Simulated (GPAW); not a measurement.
Records of electronic-structure calculations.

```json
{"subject": "Ballistic transport through a Re chain with two Cu atoms in line, cheap and dear", "lattice_ang": [[9.0, 0.0, 0.0], [0.0, 9.0, 0.0], [0.0, 0.0, 36.1]], "atoms": [["Re", 0.5, 0.5, 0.0312], ["Re", 0.5, 0.5, 0.0935], ["Re", 0.5, 0.5, 0.1558], ["Re", 0.5, 0.5, 0.2181], ["Re", 0.5, 0.5, 0.2805], ["Re", 0.5, 0.5, 0.3428], ["Re", 0.5, 0.5, 0.4051], ["Cu", 0.5, 0.5, 0.4681], ["Cu", 0.5, 0.5, 0.5319], ["Re", 0.5, 0.5, 0.5949], ["Re", 0.5, 0.5, 0.6572], ["Re", 0.5, 0.5, 0.7195], ["Re", 0.5, 0.5, 0.7819], ["Re", 0.5, 0.5, 0.8442], ["Re", 0.5, 0.5, 0.9065], ["Re", 0.5, 0.5, 0.9688]], "method": "GPAW LCAO, PAW setups; Landauer transmission from Green's functions with principal layers (ASE), zero bias (and 1 further level or step)", "program": "GPAW 26.7.0", "settings_of_one_run": "DZP basis, PBE, grid spacing 0.2 Å, smearing width 0.1 eV, energies (-3, 3, 0.075) eV, broadening 0.0001 eV, 1×1×2 SCF mesh, 10 k-points along the leads, period 11.25 Å, temperature 500 K, bias (0.1, 0.2, 0.5, 1, 1.5, 2) V", "cost": "6 runs, 17 min in all on 1 thread of Intel Xeon Platinum 8488C (Sapphire Rapids), shared host (the runs of this entry)", "notes": "The geometry was built from estimated bond lengths and not relaxed, so the numbers describe this model structure. The run had no spin polarisation, so a magnetic state, which chains and small molecules with open shells often have, wasn’t tested. Spin-orbit coupling is left out, which matters for the heavy atoms here. The currents use the zero-bias T(E) throughout, which holds only while the bias is small against the distance to the nearest feature.", "results": {"conductance": "1.06 G₀", "transmission_at_the_fermi_level_mean_of_the_spins": "1.06", "thermopower": "about 0 (under 1.5 μV/K)"}}
```

[Logs are printed without paths, hosts, clocks, repeated set-up lines and the standing remarks that a program may print on its own settings, such as how far it seeks lower states.]

[Hosts, paths, dates, database ids (printed as entryN), source tags and the programs' standing remarks are cut or masked in the printed files.]
